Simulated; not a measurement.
# Simulated STM of Ir(111)-c(4x2)-As, fcc site

Aim: Tersoff-Hamann images and vacuum spectra of Ir(111)-c(4x2)-As, fcc site.

Calculated with an electronic-structure code; plane-wave DFT, PBE-D3(BJ), built-in PAW, in the first sound run; inputs show where later runs differ.

This is a report of a sequence of runs, with most program output left out.

## Step 1: Starting point

The cell holds 17 atoms: 16 Ir and 1 As. Cell: a = 5.431 Å, b = 4.703 Å, c = 25.789 Å, α = 90.0°, β = 90.0°, γ = 90.0°. Vacuum lies along c.

## Step 2: Relaxing the slab

The structure is relaxed first, because levels and dipoles at a surface follow the positions of the outer atoms.

input.yaml reads:

```yaml
crystal:
  lattice:
    - [5.4305800795, 0.0, 0.0]
    - [0.0, 4.7030203061, 0.0]
    - [0.0, 0.0, 25.7894857258]
  atoms:
    - { symbol: Ir, position: [0.0, 0.0, 0.3295916828] }
    - { symbol: Ir, position: [0.25, 0.5, 0.3295916828] }
    - { symbol: Ir, position: [0.5, 0.0, 0.3295916828] }
    - { symbol: Ir, position: [0.75, 0.5, 0.3295916828] }
    - { symbol: Ir, position: [0.0, 0.66666667, 0.4155579195] }
    - { symbol: Ir, position: [0.25, 0.16666667, 0.4155579195] }
    - { symbol: Ir, position: [0.5, 0.66666667, 0.4155579195] }
    - { symbol: Ir, position: [0.75, 0.16666667, 0.4155579195] }
    - { symbol: Ir, position: [0.0, 0.33333333, 0.5015241562] }
    - { symbol: Ir, position: [0.25, 0.83333333, 0.5015241562] }
    - { symbol: Ir, position: [0.5, 0.33333333, 0.5015241562] }
    - { symbol: Ir, position: [0.75, 0.83333333, 0.5015241562] }
    - { symbol: Ir, position: [0.0, 0.0, 0.5874903929] }
    - { symbol: Ir, position: [0.25, 0.5, 0.5874903929] }
    - { symbol: Ir, position: [0.5, 0.0, 0.5874903929] }
    - { symbol: Ir, position: [0.75, 0.5, 0.5874903929] }
    - { symbol: As, position: [0.25, 0.1666666667, 0.6704083172] }
kpoints:
  mp_grid: { grid: [5, 6, 1] }
hamiltonian:
  xc: pbe
  dispersion: d3bj
scf:
  occupations: { method: fermi_dirac, width: 0.1 }
  convergence: { dr2_threshold: 1.0e-08 }
efield:
  axis: 3
  dipole_correction: true
  ramp_position: 0.97
  ramp_width: 0.06
relax:
  f_tol: 0.015
  max_steps: 90
  constraints: [{ sites: [0, 1, 2, 3, 4, 5, 6, 7] }]
output:
  write_potential: true
  write_density: true
  volumetric_format: npy
```

The run is started by

```bash
> dft run input.yaml --threads 4 --pin off --max-ram 12288MiB --backend cpu --events-out ev --progress --plain --runs-dir out
```

Run time: 2.7 min. Hardware: 4 threads of Intel Xeon Platinum 8488C (Sapphire Rapids), shared host; peak memory 2.7 GiB; 10 min of CPU time.

Relaxation path:

```tsv
step	energy less that of the first step (eV)	largest force component (eV/Å)
1	0.0000	3.0785
2	-0.4647	0.5765
3	-0.4435	0.3588
4	-0.5104	0.1201
5	-0.5112	0.0504
6	-0.5115	0.0049
```

Relaxation step 3 was tried and not accepted.

Forces are held to the 2 operations that the run works with; a distortion that breaks them can't arise in this run.

The atoms that moved most (Å):

```tsv
atom	dx	dy	dz	length
As17	0.000	-0.023	-0.276	0.277
Ir16	0.000	0.048	-0.056	0.073
Ir12	0.000	-0.012	-0.055	0.056
Ir15	0.023	-0.008	0.000	0.025
Ir13	-0.023	-0.008	0.000	0.025
Ir10	0.000	0.012	-0.020	0.024
Ir14	0.000	0.005	0.014	0.015
Ir11	-0.005	-0.001	-0.006	0.008
```

Numbers from this step:

* energy at zero smearing: -195824.9554 eV
* work function, upper face: 4.820 eV
* work function, lower face: 5.486 eV
* dipole along the normal: 0.09400 e·Å
* step between the vacuum levels: -0.6660 eV

The relaxation took 6 steps and lowered the energy by 0.51 eV; the largest force on the free atoms ends at 0.0049 eV/Å.

The work function of the upper face is 4.82 eV.

## Step 3: Band densities for the images

This step: plane-wave DFT, PBE-D3(BJ), built-in PAW; Tersoff-Hamann images.

In the Tersoff-Hamann model the current follows the density of the states between the Fermi level and the bias, at the tip's place. That density is a faint tail, so the mesh is dense, empty bands are added and converged tightly, and narrow windows give the spectrum.

input.yaml reads:

```yaml
crystal:
  lattice:
    - [5.4305800795, 0.0, 0.0]
    - [0.0, 4.7030203061, 0.0]
    - [0.0, 0.0, 25.7894857258]
  atoms:
    - { symbol: Ir, position: [0.0, 0.0, 0.3295916828] }
    - { symbol: Ir, position: [0.25, 0.5, 0.3295916828] }
    - { symbol: Ir, position: [0.5, 0.0, 0.3295916828] }
    - { symbol: Ir, position: [0.75, 0.5, 0.3295916828] }
    - { symbol: Ir, position: [0.0, 0.66666667, 0.4155579195] }
    - { symbol: Ir, position: [0.25, 0.16666667, 0.4155579195] }
    - { symbol: Ir, position: [0.5, 0.66666667, 0.4155579195] }
    - { symbol: Ir, position: [0.75, 0.16666667, 0.4155579195] }
    - { symbol: Ir, position: [0.0008915222, 0.333021716, 0.5013003751] }
    - { symbol: Ir, position: [0.25, 0.8359254258, 0.5007336299] }
    - { symbol: Ir, position: [0.4991084778, 0.333021716, 0.5013003751] }
    - { symbol: Ir, position: [0.75, 0.8307786828, 0.4994090481] }
    - { symbol: Ir, position: [-0.0042502368, -0.0017519587, 0.5874719989] }
    - { symbol: Ir, position: [0.25, 0.5010405983, 0.5880448555] }
    - { symbol: Ir, position: [0.5042502368, -0.0017519587, 0.5874719989] }
    - { symbol: Ir, position: [0.75, 0.5101161071, 0.5853320591] }
    - { symbol: As, position: [0.25, 0.161743429, 0.6596969711] }
kpoints:
  mp_grid: { grid: [12, 14, 1] }
hamiltonian:
  xc: pbe
  dispersion: d3bj
scf:
  occupations: { method: fermi_dirac, width: 0.05 }
  convergence: { dr2_threshold: 1.0e-09 }
  n_extra_bands: 33
efield:
  axis: 3
  dipole_correction: true
  ramp_position: 0.97
  ramp_width: 0.06
output:
  band_densities:
    - { e_range: [-0.2, 0] }
    - { e_range: [-0.7, 0] }
    - { e_range: [-1.5, 0] }
    - { e_range: [0, 0.2] }
    - { e_range: [0, 0.7] }
    - { e_range: [0, 1.5] }
    - { e_range: [-2.0, -1.8] }
    - { e_range: [-1.8, -1.6] }
    - { e_range: [-1.6, -1.4] }
    - { e_range: [-1.4, -1.2] }
    - { e_range: [-1.2, -1.0] }
    - { e_range: [-1.0, -0.8] }
    - { e_range: [-0.8, -0.6] }
    - { e_range: [-0.6, -0.4] }
    - { e_range: [-0.4, -0.2] }
    - { e_range: [0.2, 0.4] }
    - { e_range: [0.4, 0.6] }
    - { e_range: [0.6, 0.8] }
    - { e_range: [0.8, 1.0] }
    - { e_range: [1.0, 1.2] }
    - { e_range: [1.2, 1.4] }
    - { e_range: [1.4, 1.6] }
    - { e_range: [1.6, 1.8] }
    - { e_range: [1.8, 2.0] }
  band_residual_tolerance: 0.0001
  dos: { projected: true, e_range: [-5, 4] }
  write_potential: true
  write_density: true
  volumetric_format: npy
```

It took 4.4 min on 4 threads; peak memory 6.9 GiB; 17 min of CPU time.

This step gave:

- energy at zero smearing: -195824.9209 eV
- work function, upper face: 4.826 eV
- work function, lower face: 5.497 eV
- dipole along the normal: 0.09471 e·Å
- decay constant at -0.2 V: 1.239 Å⁻¹
- decay constant at -0.7 V: 1.263 Å⁻¹
- decay constant at -1.5 V: 1.305 Å⁻¹
- decay constant at +0.2 V: 1.185 Å⁻¹
- decay constant at +0.7 V: 1.193 Å⁻¹
- decay constant at +1.5 V: 1.110 Å⁻¹
- step between the vacuum levels: -0.6710 eV

Tip height over the top atom over a1 and a2. Constant current at the density 7.339e-08 e/Å^3, sample bias +0.2 V.

Ten even steps from '0' (4.68 Å) to '9' (5.22 Å):
```
67788888776543222345
56778887765432111234
45677777654321111123
45566666554321000123
34566666543210000012
34566666543210000012
45566666554321000123
45667776654321000123
56777877765432111234
66788888766532222235
67889998876543222345
78899999887644333446
78899999887654333456
78999999987654333456
78899999887654333456
67889998876543323345
```
Columns: a1 from 0 to 0.95; rows upwards: a2 from 0 to 0.938.

Tip height over the top atom over a1 and a2. Constant current at the density 2.825e-07 e/Å^3, sample bias +0.7 V.

Ten even steps from '0' (4.62 Å) to '9' (5.26 Å):
```
56788888765432212234
56677777665432111234
45666766654321000123
34556665543211000112
34555555543210000012
34555655543210000012
44566666544321000123
45667776654321111123
56777877765432111234
67788888776543222345
67889998876543222345
78899999887654323456
78999999987654333456
78899999887654333456
78899999887643323346
67889998876543222345
```
Columns: a1 from 0 to 0.95; rows upwards: a2 from 0 to 0.938.

Tip height over the top atom over a1 and a2. Constant current at the density 1.119e-06 e/Å^3, sample bias +1.5 V.

Ten even steps from '0' (4.73 Å) to '9' (5.21 Å):
```
56778887765432222234
45667776654322111223
44566666544321000123
34455555443210000012
33455555433210000012
34455555443210000012
34556665543321000123
45666766654322111223
56677777665432222234
67788888776543323345
67889998876554333455
78899999887654333456
78999999987654434456
78899999887654333456
67899999876554333455
67888888876543222345
```
Columns: a1 from 0 to 0.95; rows upwards: a2 from 0 to 0.938.

Tip height over the top atom over a1 and a2. Constant current at the density 5.141e-08 e/Å^3, sample bias -0.2 V.

Ten even steps from '_' (4.62 Å) to '@' (5.26 Å):
```
**####%%%%%%%%%%####**++--::::..::::--++
++**######%%######**++==--::......::--==
==++****######****++==--::..______..::--
====++**********++====--::..______..::--
--==++++******++++==--::..__________..::
--==++++******++++==--::..__________..::
====++**********++====--::..______..::--
==++****######****++==--::....__....::--
++**######%%######**++==--::......::--==
**####%%%%%%%%%%####**++==--::::::--==++
**##%%%%@@@@@@%%%%##**++==--::::::--==++
##%%%%@@@@@@@@@@%%%%##**==----::----==**
##%%@@@@@@@@@@@@@@%%##**++==--::--==++**
##%%@@@@@@@@@@@@@@%%##**++==--::--==++**
##%%%%@@@@@@@@@@%%%%##**==----::----==**
**##%%%%@@@@@@%%%%##**++==--::::::--==++
```
Columns: a1 from 0 to 0.95; rows upwards: a2 from 0 to 0.938.

Density over a1 and a2. Constant height 5 Å over the top atom, sample bias -0.7 V.

Ten even steps from '0' (0.67 × 1e-7 e/Å³) to '9' (3.62 × 1e-7 e/Å³):
```
34567776543211000112
34456665443210000012
23344544332110000011
22334443322100000001
12333333321100000001
12333333321100000001
22334443322100000001
23445554432110000011
34456665443211000112
34567776543221000122
45678887654321111123
56789998765321111123
56799999765422111224
56799999765322111223
46789998764321111123
45678887654321111123
```
Columns: a1 from 0 to 0.95; rows upwards: a2 from 0 to 0.938.

Local density of states 4 A over the top atom against energy, zero at the Fermi level; values in e/(Å³ eV):

```tsv
energy (eV)	mean over the cell	over As (atom 17)	over Ir (atom 13)
-1.90	2.3e-6	7.6e-6	2.8e-6
-1.70	2.6e-6	7.4e-6	3.3e-6
-1.50	1.8e-6	5.0e-6	2.1e-6
-1.30	2.9e-6	8.5e-6	3.3e-6
-1.10	4.0e-6	1.2e-5	4.8e-6
-0.90	2.6e-6	7.6e-6	3.1e-6
-0.70	1.8e-6	4.7e-6	2.0e-6
-0.50	3.0e-6	8.9e-6	3.4e-6
-0.30	4.2e-6	1.1e-5	4.9e-6
-0.10	3.1e-6	7.7e-6	3.5e-6
0.10	3.9e-6	8.7e-6	4.6e-6
0.30	2.9e-6	7.7e-6	3.2e-6
0.50	5.9e-6	1.6e-5	6.9e-6
0.70	5.2e-6	1.1e-5	5.8e-6
0.90	6.9e-6	1.4e-5	7.9e-6
1.10	8.5e-6	1.7e-5	1.0e-5
1.30	1.0e-5	1.8e-5	1.1e-5
1.50	1.6e-5	3.3e-5	1.8e-5
1.70	2.9e-5	4.4e-5	3.2e-5
1.90	3.3e-5	5.6e-5	3.6e-5
```

States from 0 to 0.2 eV. Table of planar mean of the window's density by height over the top atom:

```tsv
height over the top atom (Å)	planar mean of the window's density (e/Å³)
1.50	2.8e-4
1.75	1.6e-4
2.00	8.8e-5
2.25	4.9e-5
2.50	2.7e-5
2.75	1.5e-5
3.00	8.4e-6
3.25	4.6e-6
3.50	2.6e-6
3.75	1.4e-6
4.00	7.8e-7
4.25	4.3e-7
4.50	2.4e-7
4.75	1.3e-7
5.00	7.3e-8
5.25	4.1e-8
5.50	2.3e-8
5.75	1.3e-8
6.00	7.1e-9
6.25	3.9e-9
6.50	2.2e-9
6.75	1.2e-9
7.00	6.9e-10
```

Projected DOS per atom over height of the atomic layer and energy from the Fermi level. Layers: Ir4 Ir4 Ir4 Ir4 As from below.

Ten even steps from '0' (0.18 states/eV) to '9' (1.96 states/eV), each cell a mean:
```
00000
00000
00001
00002
00001
10027
21221
57641
67641
64340
54341
74360
74462
53453
74462
53353
93363
97782
88782
56783
34452
35540
```
Columns: height of the atomic layer (Å) from 8.5 to 17.0 (not evenly spaced); rows upwards: energy from the Fermi level (eV) from -4.97 to 3.92.

Band density in the cb plane at fractional x = 0.250, with atoms of Ir and As within 0.2 Å of it.

Ten steps, logarithmic in the rise over the least value, from '0' (-0.002 Å⁻³) to '9' (0.063 Å⁻³), each cell a mean:
```
44433466544689985344433455543322222222222222
33333344334799986433333333333222222222222222
44443334334689986444444433332222222222222222
67764344433589876567766443322222222222222222
89985334433456654479997543332222222222222222
99996333333334444689997654333222222222222222
99996334443334434799976555443322222222222222
88864567764344443578975666543332222222222222
55544799985344443455655555554332222222222222
44334799985334433333334420554332222222222222
44334799996345543334444532554332222222222222
44434689875467864344444555654332222222222222
```
Columns run along c (16.0 Å, from fractional 0.31 to 0.93 of the cell), rows up along b (4.7 Å). Atoms in or near the plane, at fractional coordinates: Ir at (0.33, 0.50), Ir at (0.42, 0.17), Ir at (0.50, 0.84), Ir at (0.59, 0.50), As at (0.66, 0.16).

Band density in the cb plane at fractional x = 0.250, with atoms of Ir and As within 0.2 Å of it.

Ten steps, logarithmic in the rise over the least value, from '0' (-0.01 Å⁻³) to '9' (0.25 Å⁻³), each cell a mean:
```
55443456544689985444444445443333333333333333
44443344334789885444433333333333333333333333
55443344434689986444444433333333333333333333
67764344444688875567776543333333333333333333
88985344443456554479997643333333333333333333
99996334433344444689997654333333333333333333
99986344443344434799976555443333333333333333
88765567764444444688875555544333333333333333
65545788985444443455555555554333333333333333
44445789986334443334334430554433333333333333
44444799986344543344444433554333333333333333
55444688764467764444444555554333333333333333
```
Columns run along c (16.0 Å, from fractional 0.31 to 0.93 of the cell), rows up along b (4.7 Å). Atoms in or near the plane, at fractional coordinates: Ir at (0.33, 0.50), Ir at (0.42, 0.17), Ir at (0.50, 0.84), Ir at (0.59, 0.50), As at (0.66, 0.16).

Band density in the cb plane at fractional x = 0.250, with atoms of Ir and As within 0.2 Å of it.

Values in Å⁻³, 7 rows by 16 columns, each cell a mean:
```
0.04 0.02 0.05 0.03 0.28 0.33 0.03 0.03 0.02 0.03 0.01 0.00 0.00 0.00 0.00 0.00
0.06 0.03 0.02 0.02 0.32 0.28 0.04 0.05 0.02 0.01 0.00 0.00 0.00 0.00 0.00 0.00
0.37 0.18 0.03 0.02 0.10 0.08 0.11 0.37 0.10 0.01 0.00 0.00 0.00 0.00 0.00 0.00
0.53 0.26 0.02 0.02 0.01 0.02 0.30 0.42 0.11 0.02 0.00 0.00 0.00 0.00 0.00 0.00
0.26 0.10 0.14 0.15 0.03 0.02 0.15 0.19 0.07 0.06 0.02 0.00 0.00 0.00 0.00 0.00
0.03 0.04 0.32 0.24 0.02 0.02 0.02 0.02 0.03 0.04 0.04 0.00 0.00 0.00 0.00 0.00
0.04 0.04 0.32 0.14 0.06 0.10 0.02 0.03 0.04 0.06 0.03 0.00 0.00 0.00 0.00 0.00
```
Columns run along c (16.0 Å, from fractional 0.31 to 0.93 of the cell), rows up along b (4.7 Å). Atoms in or near the plane, at fractional coordinates: Ir at (0.33, 0.50), Ir at (0.42, 0.17), Ir at (0.50, 0.84), Ir at (0.59, 0.50), As at (0.66, 0.16).

By hand: a state at energy E under a flat barrier decays with κ = 0.512 √(barrier in eV) Å⁻¹. For the window at +0.2 V the mean barrier is 4.83 − (+0.10) = 4.73 eV, so κ = 1.11 Å⁻¹ for states at the zone centre; the fit gives 1.19 Å⁻¹. It is larger, as for states with momentum along the surface, which decay faster.

Over the biases and setpoints the corrugation runs from 0.48 to 1.5 Å.

## Step 4: The same run with other settings

A run with a changed input: it repeats the earlier run that gave the images with kpoints.mp_grid.grid from [12, 14, 1] to [3, 3, 1]; its output block differs too.

input.yaml, the sections that differ from step 3:

```yaml
kpoints:
  mp_grid: { grid: [3, 3, 1] }
output:
  band_densities: [{ e_range: [-0.7, 0] }, { e_range: [0, 0.7] }]
  write_potential: true
  write_density: true
  volumetric_format: npy
# crystal, hamiltonian, scf, efield: as in step 3
```

Elapsed: 16 s, on 4 threads; peak memory 2.2 GiB.

```tsv
quantity	this run	earlier run	difference
work function, upper face (eV)	4.809	4.826	-0.017
work function, lower face (eV)	5.471	5.497	-0.026
dipole along the normal (e·Å)	0.09344	0.09471	-0.0013
decay constant at -0.7 V (Å⁻¹)	1.269	1.263	0.0061
corrugation at -0.7 V, setpoint from 3 Å (Å)	1.500	1.405	0.095
decay constant at +0.7 V (Å⁻¹)	1.202	1.193	0.0089
corrugation at +0.7 V, setpoint from 3 Å (Å)	1.373	1.257	0.12
```

What moves beyond 0.01 in its unit (for the dipole 0.5 % and 5e-5 e·Å, for corrugations under 0.1 Å a tenth of their size): corrugation at +0.7 V, setpoint from 3 Å (+0.116 Å), corrugation at -0.7 V, setpoint from 3 Å (+0.0948 Å), dipole along the normal (-0.00127 e·Å), work function, lower face (-0.0264 eV) and work function, upper face (-0.0174 eV).

The change shows in the results, which are not taken further.

## Step 5: Varying the input

An input spoilt on purpose, to show how the run answers: it repeats the earlier run that gave the images with efield.axis from 3 to 1, and scf.max_iter set to 100; its output block differs too.

input.yaml, as its differences from that of step 4:

```diff
@@ -24,3 +24,3 @@
 kpoints:
-  mp_grid: { grid: [3, 3, 1] }
+  mp_grid: { grid: [12, 14, 1] }
 hamiltonian:
@@ -32,4 +32,5 @@
   n_extra_bands: 33
+  max_iter: 100
 efield:
-  axis: 3
+  axis: 1
   dipole_correction: true
```

Run time: 1.2 s. Hardware: 4 threads; peak memory 3.5 GiB.

The input was rejected at the start.

The program's message: “Error: efield: ion 0 (Ir) at fractional coordinate 0.0000 along the field axis lies inside the sawtooth ramp with 2 of the planes that the density is read on at each end, [0.9200, 0.0800] — the ramp m …”

The fault put into the input: the field along an axis without vacuum.

## Step 6: Outcome

* work function: 4.83 eV
* filled states, sample bias -0.2 V, setpoint the mean density at 3 Å: corrugation 1.3 Å, highest over As
* filled states, sample bias -0.2 V, setpoint the mean density at 5 Å: corrugation 0.63 Å, highest over As
* filled states, sample bias -0.7 V, setpoint the mean density at 3 Å: corrugation 1.4 Å, highest over As
* filled states, sample bias -0.7 V, setpoint the mean density at 5 Å: corrugation 0.73 Å, highest over As
* filled states, sample bias -1.5 V, setpoint the mean density at 3 Å: corrugation 1.5 Å, highest over As
* filled states, sample bias -1.5 V, setpoint the mean density at 5 Å: corrugation 0.77 Å, highest over As
* empty states, sample bias +0.2 V, setpoint the mean density at 3 Å: corrugation 1.2 Å, highest over As
* empty states, sample bias +0.2 V, setpoint the mean density at 5 Å: corrugation 0.54 Å, highest over As
* empty states, sample bias +0.7 V, setpoint the mean density at 3 Å: corrugation 1.3 Å, highest over As
* empty states, sample bias +0.7 V, setpoint the mean density at 5 Å: corrugation 0.64 Å, highest over As
* empty states, sample bias +1.5 V, setpoint the mean density at 3 Å: corrugation 1.2 Å, highest over As
* empty states, sample bias +1.5 V, setpoint the mean density at 5 Å: corrugation 0.48 Å, highest over As

In words: The bright spots lie over As in the filled states and over As in the empty states, with corrugations from 0.48 to 1.5 Å. Between 3 and 5 Å the density falls as exp(−2κz) with κ from 1.11 to 1.30 Å⁻¹, so the current drops by a factor of 9.2 to 14 per ångström. The Tersoff-Hamann model takes an s-wave tip and leaves out forces between tip and sample. The in-plane cell was held at the value typed in, not relaxed. Spin-orbit coupling is left out, which matters for the bands of elements this heavy.

[Logs are printed without paths, hosts, clocks, repeated set-up lines and the standing remarks that a program may print on its own settings, such as how far it seeks lower states.]

[Hosts, paths, dates, database ids (printed as entryN), source tags and the programs' standing remarks are cut or masked in the printed files.]
